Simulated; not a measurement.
# O on Nb(110): change of the work function, part 2 of 5

How does O on the hollow site change the work function of Nb(110) as the layer fills?

Plane-wave DFT, PBEsol, built-in PAW (the session's first sound run).

So far, work function, upper face (eV): step 2 (the clean slab) 4.56.

## (3) Adsorbate added, k-mesh 6×6×1, coverage 0.25 ML

System of this step: Nb16O (O/Nb(110)). The cell holds 17 atoms: 16 Nb and 1 O. Its edges and angles: a = 5.716 Å, b = 5.716 Å, c = 26.486 Å, α = 90.0°, β = 90.0°, γ = 70.5°. Vacuum lies along c.

The clean slab as it ended is repeated in the plane and the adsorbate is set on one face; the cell's size fixes the coverage, and the k-mesh shrinks with it to keep the sampling density about even. Adsorbate and upper layers relax, since the dipole depends on the height.

input.yaml

```yaml
crystal:
  lattice:
    - [4.6669047558, -3.3, 0.0]
    - [4.6669047558, 3.3, 0.0]
    - [0.0, 0.0, 26.4856650529]
  atoms:
    - { symbol: Nb, position: [0.0, 0.0, 0.3398064569] }
    - { symbol: Nb, position: [0.25, 0.25, 0.4279089219] }
    - { symbol: Nb, position: [0.0, 0.0, 0.514964919] }
    - { symbol: Nb, position: [0.25, 0.25, 0.5973292692] }
    - { symbol: Nb, position: [0.0, 0.5, 0.3398064569] }
    - { symbol: Nb, position: [0.25, 0.75, 0.4279089219] }
    - { symbol: Nb, position: [0.0, 0.5, 0.514964919] }
    - { symbol: Nb, position: [0.25, 0.75, 0.5973292692] }
    - { symbol: Nb, position: [0.5, 0.0, 0.3398064569] }
    - { symbol: Nb, position: [0.75, 0.25, 0.4279089219] }
    - { symbol: Nb, position: [0.5, 0.0, 0.514964919] }
    - { symbol: Nb, position: [0.75, 0.25, 0.5973292692] }
    - { symbol: Nb, position: [0.5, 0.5, 0.3398064569] }
    - { symbol: Nb, position: [0.75, 0.75, 0.4279089219] }
    - { symbol: Nb, position: [0.5, 0.5, 0.514964919] }
    - { symbol: Nb, position: [0.75, 0.75, 0.5973292692] }
    - { symbol: O, position: [0.42, 0.42, 0.6601935431] }
kpoints:
  mp_grid: { grid: [6, 6, 1] }
hamiltonian:
  xc: pbesol
scf:
  occupations: { method: fermi_dirac, width: 0.1 }
  convergence: { dr2_threshold: 1.0e-08 }
efield:
  axis: 3
  dipole_correction: true
  ramp_position: 0.97
  ramp_width: 0.06
relax:
  f_tol: 0.02
  max_steps: 60
  constraints: [{ sites: [0, 1, 4, 5, 8, 9, 12, 13] }]
output:
  bader: true
  dos: { projected: true, e_range: [-8, 4] }
  write_potential: true
  write_density: true
  volumetric_format: npy
  elf: true
```

On the command line:

```bash
dft run input.yaml --threads 4 --pin off --max-ram 6144MiB --backend cpu --events-out ev --progress --plain --runs-dir out
```

Numbers of over 12 decimals in the logs are rounded to 6 here.

Log:

```text
[...]
Crystal: 17 atoms, lattice volume = 815.800 Å³
Basis set: ecut = 420 eV, 15977 PW (Γ), exchange–correlation on 80×80×360 points (8 copies of the dense FFT grid, shifted against one another)
Bands: 129, of which v1, the nominal top of the filled ones, is band 107 counted from 1 (106 counted from 0)
Symmetry: 2 space group operations
[...]
k-points: 13 of 36 (time reversal used)
[...]
SCF iter   1: F=—  HF=-72480.364436 eV  |F-HF|=—  |Δ(HF+E_count)|=         —  Δρ=1.04e-2  dr2=1.17e1  ethr=1.77e-3  p=-0.141 e·Å  D=-3.12e-2 V/Å  ΔV_dip=0.83 eV  dr2_dipole=6.29e-4  V_vac-E_F(+/−)=5.80/4.98 eV  ⟨swp⟩=8.6  Hψ=8390  notcnv=0
[...]
SCF iter   9: F=-72479.947700 eV  HF=-72479.947700 eV  |F-HF|=1.84e-8  |Δ(HF+E_count)|=   1.04e-7  Δρ=6.70e-7  dr2=9.14e-9  ethr=4.67e-12  p=-0.154 e·Å  D=-3.41e-2 V/Å  ΔV_dip=0.90 eV  dr2_dipole=9.63e-11  V_vac-E_F(+/−)=5.54/4.63 eV  ⟨swp⟩=13.1  Hψ=12944  notcnv=0
SCF 1 converged in 9 iterations: F = -72479.947700 eV  dr2 = 9.14e-9
[...]
relax step   1: F+E_penalty+E_count = -72479.94769961 eV  Δ(F+E_penalty+E_count) = +0.000e0 eV  max|allowed force component| = 4.527e0 eV/Å  Δτ_max = 0.0000 Å  (9 SCF iters, accepted)
[...]
SCF iter  10: F=-72481.122108 eV  HF=-72481.122108 eV  |F-HF|=6.34e-9  |Δ(HF+E_count)|=   2.05e-8  Δρ=2.80e-7  dr2=1.03e-9  ethr=4.67e-12  p=-0.056 e·Å  D=-1.25e-2 V/Å  ΔV_dip=0.33 eV  dr2_dipole=1.77e-11  V_vac-E_F(+/−)=4.97/4.63 eV  ⟨swp⟩=11.5  Hψ=11980  notcnv=0
SCF 2 converged in 10 iterations: F = -72481.122108 eV  dr2 = 1.03e-9
relax step   2: F+E_penalty+E_count = -72481.12210837 eV  Δ(F+E_penalty+E_count) = -1.174e0 eV  max|allowed force component| = 2.867e0 eV/Å  Δτ_max = 0.1949 Å  (10 SCF iters, accepted)
SCF iter   1: F=—  HF=-72481.662966 eV  |F-HF|=—  |Δ(HF+E_count)|=         —  Δρ=5.87e-3  dr2=4.83e-1  ethr=2.92e-3  p=-0.056 e·Å  D=-1.25e-2 V/Å  ΔV_dip=0.33 eV  dr2_dipole=1.25e-1  V_vac-E_F(+/−)=4.95/4.62 eV  ⟨swp⟩=5.2  Hψ=3996  notcnv=0  defer=1
[...]
SCF iter  10: F=-72481.563102 eV  HF=-72481.563102 eV  |F-HF|=5.65e-9  |Δ(HF+E_count)|=   4.48e-8  Δρ=3.26e-7  dr2=1.87e-9  ethr=4.67e-12  p=0.024 e·Å  D=5.34e-3 V/Å  ΔV_dip=-0.14 eV  dr2_dipole=1.12e-10  V_vac-E_F(+/−)=4.49/4.63 eV  ⟨swp⟩=11.1  Hψ=12376  notcnv=0
SCF 3 converged in 10 iterations: F = -72481.563102 eV  dr2 = 1.87e-9
relax step   3: F+E_penalty+E_count = -72481.56310162 eV  Δ(F+E_penalty+E_count) = -4.410e-1 eV  max|allowed force component| = 8.203e-1 eV/Å  Δτ_max = 0.1949 Å  (10 SCF iters, accepted)
[...]
relax step   4: F+E_penalty+E_count = -72481.59490390 eV  Δ(F+E_penalty+E_count) = -3.180e-2 eV  max|allowed force component| = 2.691e-1 eV/Å  Δτ_max = 0.1069 Å  (9 SCF iters, accepted)
[...]
relax step   5: F+E_penalty+E_count = -72481.60548632 eV  Δ(F+E_penalty+E_count) = -1.058e-2 eV  max|allowed force component| = 8.350e-2 eV/Å  Δτ_max = 0.0460 Å  (8 SCF iters, accepted)
[...]
relax step   6: F+E_penalty+E_count = -72481.60789753 eV  Δ(F+E_penalty+E_count) = -2.411e-3 eV  max|allowed force component| = 7.009e-2 eV/Å  Δτ_max = 0.0248 Å  (8 SCF iters, accepted)
SCF iter   1: F=—  HF=-72481.608981 eV  |F-HF|=—  |Δ(HF+E_count)|=         —  Δρ=3.13e-4  dr2=2.81e-3  ethr=6.83e-6  p=0.027 e·Å  D=6.05e-3 V/Å  ΔV_dip=-0.16 eV  dr2_dipole=5.69e-5  V_vac-E_F(+/−)=4.48/4.64 eV  ⟨swp⟩=2.0  Hψ=2658  notcnv=0
[...]
SCF iter   7: F=-72481.608244 eV  HF=-72481.608244 eV  |F-HF|=3.17e-9  |Δ(HF+E_count)|=   2.60e-8  Δρ=4.20e-7  dr2=3.87e-9  ethr=4.67e-12  p=0.026 e·Å  D=5.71e-3 V/Å  ΔV_dip=-0.15 eV  dr2_dipole=5.78e-10  V_vac-E_F(+/−)=4.48/4.64 eV  ⟨swp⟩=10.5  Hψ=12308  notcnv=0
SCF 7 converged in 7 iterations: F = -72481.608244 eV  dr2 = 3.87e-9
relax step   7: F+E_penalty+E_count = -72481.60824373 eV  Δ(F+E_penalty+E_count) = -3.462e-4 eV  max|allowed force component| = 6.513e-3 eV/Å  Δτ_max = 0.0077 Å  (7 SCF iters, accepted)
NSCF: frozen V_eff on 13 k-points
[...]
SCF converged after 7 iterations
Free energy (F): -72481.608244 eV
[...]
Internal energy: -72480.936650 eV  (E = F + TS)
E sigma→0 (E₀):  -72481.272447 eV
Entropy (-TS):   -0.671594 eV (-39.506 meV/atom)
Fermi energy:    3.550297 eV
Dipole field:    D = 0.005693 V/Å  (p = 0.025664 e·Å, saw-weighted, corrected)
Work function:   Φ+ = 4.4840 eV   Φ− = 4.6348 eV
[...]
--- Forces (eV/Å), atoms counted from 1 ---
  atom   1  Nb     0.00995105     0.00000000     0.55992280
  atom   2  Nb    -0.11615617     0.00000000    -0.45377951
  atom   3  Nb    -0.00400421     0.00000000     0.00329315
  atom   4  Nb     0.00524524     0.00000000    -0.00359016
  atom   5  Nb     0.02059925     0.01624000     0.55389762
  atom   6  Nb     0.03653229    -0.00355549    -0.67013188
  atom   7  Nb    -0.00078706    -0.00215536    -0.00312736
  atom   8  Nb     0.00128904     0.00034050     0.00400785
  atom   9  Nb     0.02059925    -0.01624000     0.55389762
  atom  10  Nb     0.03653229     0.00355549    -0.67013188
  atom  11  Nb    -0.00078706     0.00215536    -0.00312736
  atom  12  Nb     0.00128904    -0.00034050     0.00400785
  atom  13  Nb    -0.03543815     0.00000000     0.69800824
  atom  14  Nb     0.02846843     0.00000000    -0.57487065
  atom  15  Nb    -0.00141439     0.00000000     0.00197461
  atom  16  Nb     0.00094571     0.00000000     0.00626278
  atom  17  O     -0.00287855     0.00000000    -0.00651338
  max |Σ_I F_I| component: 1.40e-5 eV/Å
--- Band table (eV; the first three rows and the last of 13) ---
  k-point 0: bands = [... 103 lower, 3.7076, 3.7599, 3.8986, 3.9514, 4.0663, 4.2016, 4.3495, 5.1567, ... 18 higher]
  k-point 1: bands = [... 103 lower, 3.5263, 3.5750, 3.7224, 3.8472, 3.9635, 4.0686, 4.3377, 4.5757, ... 18 higher]
  k-point 2: bands = [... 103 lower, 3.1550, 3.2883, 3.3886, 3.4420, 3.5373, 3.6748, 3.8667, 3.9009, ... 18 higher]
  k-point 12: bands = [... 103 lower, 3.2812, 3.5960, 3.6480, 3.6921, 3.6943, 3.7033, 3.7076, 3.7582, ... 18 higher]
--- Relaxed structure (7 steps of the walk, 7 accepted, 0 SCFs on fresh bases) ---
  F+E_penalty+E_count = -72481.60824373 eV   max|allowed force component| = 6.513e-3 eV/Å
  atoms:
    - { symbol: Nb, position: [0.0, 0.0, 0.3398064569] }
    - { symbol: Nb, position: [0.25, 0.25, 0.4279089219] }
    - { symbol: Nb, position: [-0.000402227, -0.000402227, 0.514687] }
    - { symbol: Nb, position: [0.242606, 0.242606, 0.600538] }
    - { symbol: Nb, position: [0.0, 0.5, 0.3398064569] }
    - { symbol: Nb, position: [0.25, 0.75, 0.4279089219] }
    - { symbol: Nb, position: [-0.00199291, 0.498856, 0.514856] }
    - { symbol: Nb, position: [0.256901, 0.736812, 0.600758] }
    - { symbol: Nb, position: [0.5, 0.0, 0.3398064569] }
    - { symbol: Nb, position: [0.75, 0.25, 0.4279089219] }
    - { symbol: Nb, position: [0.498856, -0.00199291, 0.514856] }
    - { symbol: Nb, position: [0.736812, 0.256901, 0.600758] }
    - { symbol: Nb, position: [0.5, 0.5, 0.3398064569] }
    - { symbol: Nb, position: [0.75, 0.75, 0.4279089219] }
    - { symbol: Nb, position: [0.498945, 0.498945, 0.514346] }
    - { symbol: Nb, position: [0.754854, 0.754854, 0.593542] }
    - { symbol: O, position: [0.429723, 0.429723, 0.642920] }
--- Bader charges: 17 sites ---
  site symbol  charge [e]  shift [e]
     0     Nb     -0.0800     0.0000
     1     Nb      0.0886     0.0000
     2     Nb      0.0521     0.0000
     3     Nb      0.2933     0.0001
     4     Nb     -0.0833     0.0000
     5     Nb      0.0683     0.0000
     6     Nb      0.0666     0.0000
     7     Nb      0.3474     0.0003
     8     Nb     -0.0833     0.0000
     9     Nb      0.0683     0.0000
    10     Nb      0.0666     0.0000
    11     Nb      0.3474     0.0003
    12     Nb     -0.0755     0.0000
    13     Nb      0.0734     0.0000
    14     Nb      0.0689     0.0000
    15     Nb     -0.0413     0.0000
    16      O     -1.1775     0.0007
  estimated error of the sums over rays = 6.5e-4 e
```

Wall time 4.7 min (4 threads of Arm Neoverse V2, shared host); peak memory 3 GiB; 18 min of CPU time.

The steps of the relaxation:

```csv
step,energy less that of the first step (eV),largest force component (eV/Å)
1,0.0000,4.5275
2,-1.1744,2.8672
3,-1.6154,0.8203
4,-1.6472,0.2691
5,-1.6578,0.0835
6,-1.6602,0.0701
7,-1.6605,0.0065
```

The run keeps the 2 symmetry operations that it works with, so distortions that break them were not tested.

The atoms that moved most (Å):

```csv
atom,dx,dy,dz,length
O17,0.091,0.000,-0.458,0.466
Nb8,-0.029,-0.066,0.091,0.116
Nb12,-0.029,0.066,0.091,0.116
Nb16,0.045,0.000,-0.100,0.110
Nb4,-0.069,0.000,0.085,0.109
Nb15,-0.010,0.000,-0.016,0.019
Nb7,-0.015,0.003,-0.003,0.015
Nb11,-0.015,-0.003,-0.003,0.015
```

Final coordinates:

```xyz
17
Lattice="4.6669 -3.3000 0.0000 4.6669 3.3000 0.0000 0.0000 0.0000 26.4857" Properties=species:S:1:pos:R:3
Nb    0.0000    0.0000    9.0000
Nb    2.3335    0.0000   11.3335
Nb   -0.0038    0.0000   13.6318
Nb    2.2644    0.0000   15.9056
Nb    2.3335    1.6500    9.0000
Nb    4.6669    1.6500   11.3335
Nb    2.3188    1.6528   13.6363
Nb    4.6376    1.5837   15.9115
Nb    2.3335   -1.6500    9.0000
Nb    4.6669   -1.6500   11.3335
Nb    2.3188   -1.6528   13.6363
Nb    4.6376   -1.5837   15.9115
Nb    4.6669    0.0000    9.0000
Nb    7.0004    0.0000   11.3335
Nb    4.6571    0.0000   13.6228
Nb    7.0457    0.0000   15.7203
O     4.0110    0.0000   17.0282
```

This step gave:

| Property | Result |
| --- | --- |
| energy at zero smearing | -72481.2724 eV |
| work function, upper face | 4.484 eV |
| work function, lower face | 4.635 eV |
| dipole along the normal | 0.02566 e·Å |
| step between the vacuum levels | -0.1508 eV |

Running mean over 2.333 Å of the planar mean; the ramp of the sawtooth is left out. Electron's electrostatic potential energy less the Fermi level against z:

```csv
z (Å),electron's electrostatic potential energy less the Fermi level (eV)
3.5,4.63
4.0,4.63
4.5,4.63
5.0,4.62
5.5,4.58
6.0,4.45
6.5,4.07
7.0,2.90
7.5,-0.415
8.0,-5.78
8.5,-9.79
9.0,-11.0
9.5,-11.0
10.0,-10.9
10.5,-10.8
11.0,-10.8
11.5,-10.9
12.0,-11.1
12.5,-11.2
13.0,-11.1
13.5,-11.0
14.0,-11.3
14.5,-11.8
15.0,-11.9
15.5,-11.6
16.0,-11.5
16.5,-9.86
17.0,-5.20
17.5,-0.147
18.0,2.66
18.5,3.93
19.0,4.37
19.5,4.45
20.0,4.48
20.5,4.48
21.0,4.48
21.5,4.48
22.0,4.48
22.5,4.48
23.0,4.48
```

The density of states has structure finer than the step of the table below, so its rows give means over 0.25 eV, whole bins alone (the curve runs from -8 to 1.65 eV). Peaks (eV: height): -2.500: 27.0, -1.560: 38.7, -1.320: 43.8, -1.230: 27.5, -0.570: 31.6, -0.450: 32.4, -0.210: 26.5.

The density of states by energy, zero at the Fermi level; means over each step:

energy (eV), density of states (states/eV a cell) and a bar:
```
    -6.00        0.0 
    -5.75        6.7 #######
    -5.50        9.6 ##########
    -5.25        7.3 ########
    -5.00        1.6 ##
    -4.75        1.1 #
    -4.50        1.4 #
    -4.25        2.7 ###
    -4.00        2.8 ###
    -3.75        3.8 ####
    -3.50       11.1 ############
    -3.25       17.3 ##################
    -3.00       16.3 #################
    -2.75       20.5 #####################
    -2.50       22.3 #######################
    -2.25       17.1 ##################
    -2.00       14.3 ###############
    -1.75       16.4 #################
    -1.50       28.7 ##############################
    -1.25       26.7 ############################
    -1.00       21.2 ######################
    -0.75       21.9 #######################
    -0.50       28.2 #############################
    -0.25       24.4 ##########################
     0.00       20.7 ######################
     0.25       18.6 ###################
     0.50       11.9 ############
     0.75       11.9 ############
     1.00       12.1 #############
     1.25       14.4 ###############
     1.50       14.6 ###############
```

Projected DOS per atom over height of the atomic layer and energy from the Fermi level. Layers: Nb4 Nb4 Nb4 Nb4 O from below.

Values in states/eV, 22 rows by 5 columns, each cell a mean:
```
1.3 0.6 0.6 1.0 0.1
0.9 0.6 0.5 0.9 0.1
1.0 0.5 0.5 0.8 0.2
1.4 0.9 0.9 1.3 0.2
1.9 1.3 1.2 1.6 0.2
1.9 1.2 1.2 1.5 0.2
1.7 1.5 1.4 1.5 0.2
1.3 1.7 1.8 1.2 0.2
0.9 0.8 0.9 1.0 0.3
1.4 1.4 1.3 1.2 0.2
0.9 1.4 1.4 0.8 0.1
0.6 1.2 1.2 0.6 0.1
0.2 0.2 0.3 0.2 0.0
0.1 0.2 0.2 0.1 0.0
0.0 0.1 0.1 0.0 0.1
0.0 0.1 0.1 0.3 2.8
0.0 0.0 0.1 0.7 6.5
0.0 0.0 0.0 0.0 0.1
0.0 0.0 0.0 0.0 0.0
0.0 0.0 0.0 0.0 0.0
0.0 0.0 0.0 0.0 0.0
0.0 0.0 0.0 0.0 0.0
```
Columns: height of the atomic layer (Å) from 9 to 17.0 (not evenly spaced); rows upwards: energy from the Fermi level (eV) from -7.96 to 1.65.

Valence density in the ca plane at fractional y = 0.000, with atoms of Nb within 0.2 Å of it. It is the smooth field of the valence electrons, not physical close to the nuclei.

Values in e/Å³, 8 rows by 16 columns, each cell a mean:
```
3.3 1.5 0.2 0.2 1.1 3.6 0.6 0.2 0.1 0.0 0.0 0.0 0.0 0.0 0.0 0.0
0.5 0.3 0.2 0.3 0.3 0.5 0.3 0.3 0.1 0.0 0.0 0.0 0.0 0.0 0.0 0.0
0.9 0.4 0.2 0.3 0.3 0.9 0.3 0.3 0.1 0.0 0.0 0.0 0.0 0.0 0.0 0.0
4.1 1.9 0.2 0.2 1.4 4.4 0.7 0.2 0.1 0.0 0.0 0.0 0.0 0.0 0.0 0.0
3.3 1.5 0.2 0.2 1.1 3.7 0.6 0.2 0.1 0.0 0.0 0.0 0.0 0.0 0.0 0.0
0.4 0.3 0.2 0.3 0.3 0.5 0.3 0.3 0.2 0.0 0.0 0.0 0.0 0.0 0.0 0.0
0.9 0.5 0.2 0.3 0.4 0.9 0.3 0.3 0.2 0.0 0.0 0.0 0.0 0.0 0.0 0.0
4.1 1.9 0.2 0.2 1.4 4.4 0.7 0.2 0.1 0.0 0.0 0.0 0.0 0.0 0.0 0.0
```
Columns run along c (16.0 Å, from fractional 0.32 to 0.92 of the cell), rows up along a (5.7 Å). Atoms in or near the plane, at fractional coordinates: Nb at (0.34, 0.00), Nb at (0.51, 0.00), Nb at (0.34, 0.50), Nb at (0.51, 0.50).

ELF in the ca plane at fractional y = 0.000, with atoms of Nb within 0.2 Å of it. It is the smooth field of the valence electrons, not physical close to the nuclei.

Values, 8 rows by 16 columns, each cell a mean:
```
0.64 0.45 0.39 0.35 0.40 0.64 0.35 0.42 0.41 0.34 0.09 0.01 0.00 0.00 0.00 0.00
0.31 0.34 0.34 0.34 0.36 0.28 0.41 0.32 0.32 0.24 0.05 0.00 0.00 0.00 0.00 0.00
0.40 0.33 0.35 0.33 0.33 0.37 0.33 0.28 0.37 0.21 0.03 0.00 0.00 0.00 0.00 0.00
0.60 0.50 0.41 0.36 0.44 0.59 0.36 0.37 0.44 0.23 0.03 0.00 0.00 0.00 0.00 0.00
0.64 0.45 0.39 0.35 0.40 0.64 0.35 0.36 0.38 0.25 0.04 0.00 0.00 0.00 0.00 0.00
0.30 0.34 0.34 0.33 0.36 0.28 0.41 0.31 0.35 0.24 0.05 0.00 0.00 0.00 0.00 0.00
0.40 0.33 0.35 0.34 0.33 0.38 0.37 0.37 0.43 0.32 0.07 0.01 0.00 0.00 0.00 0.00
0.59 0.50 0.41 0.36 0.44 0.59 0.39 0.53 0.53 0.40 0.10 0.01 0.00 0.00 0.00 0.00
```
Columns run along c (16.0 Å, from fractional 0.32 to 0.92 of the cell), rows up along a (5.7 Å). Atoms in or near the plane, at fractional coordinates: Nb at (0.34, 0.00), Nb at (0.51, 0.00), Nb at (0.34, 0.50), Nb at (0.51, 0.50).

Electrostatic potential energy in the ca plane at fractional y = 0.000, with atoms of Nb within 0.2 Å of it. With pseudopotentials it is smooth inside the atoms' cores, unlike the true potential.

Ten even steps from '0' (-67 eV) to '9' (8 eV), each cell a mean:
```
20026999999861003799999999999999999999999999
53358999999975336899999999999999999999999999
87789999999998778999999999999999999999999999
98999999999999899999999999999999999999999999
87789999999998778999999999999999999999999999
53358999999985336899999999999999999999999999
20026999999861003799999999999999999999999999
10016999999851002799999999999999999999999999
31137999999973114899999999999999999999999999
76678999999987567999999999999999999999999999
98899999999999889999999999999999999999999999
98899999999999889999999999999999999999999999
76678999999987567999999999999999999999999999
31137999999973014899999999999999999999999999
10016999999850002799999999999999999999999999
```
Columns run along c (16.0 Å, from fractional 0.32 to 0.92 of the cell; values clipped at the 3rd and 97th percentile), rows up along a (5.7 Å). Atoms in or near the plane, at fractional coordinates: Nb at (0.34, 0.00), Nb at (0.51, 0.00), Nb at (0.34, 0.50), Nb at (0.51, 0.50).

The relaxation took 7 steps and lowered the energy by 1.7 eV; the largest force on the free atoms ends at 0.0065 eV/Å.

By hand: a sheet of dipoles makes a step −p/(ε₀A) in the electron's potential. With e/ε₀ = 180.95 V·Å, p = 0.02566 e·Å and A = 30.80 Å², that is −180.95 × (0.02566) / 30.80 = -0.151 eV, and the two vacuum levels of the run differ by -0.151 eV.

The covered face has 4.48 eV, -0.07 eV against the clean one; the bare back face has moved by -0.00 eV, a measure of how thin the slab is.

(Continued in part 3 of 5.)

[Logs are printed without paths, hosts, clocks, repeated set-up lines and the standing remarks that a program may print on its own settings, such as how far it seeks lower states.]

[Hosts, paths, dates, database ids (printed as entryN), source tags and the programs' standing remarks are cut or masked in the printed files.]

[Maps of the electrostatic potential energy from the program leave out the sawtooth potential of an applied field or a dipole correction, so their vacuum need not be flat; planar profiles and work functions include it.]

[The density of states shown here was stored with 400 of the rows of the run's finer table, so its peaks can read low, often by over a quarter, or be missed, and its means over a window can be off by a tenth or more.]
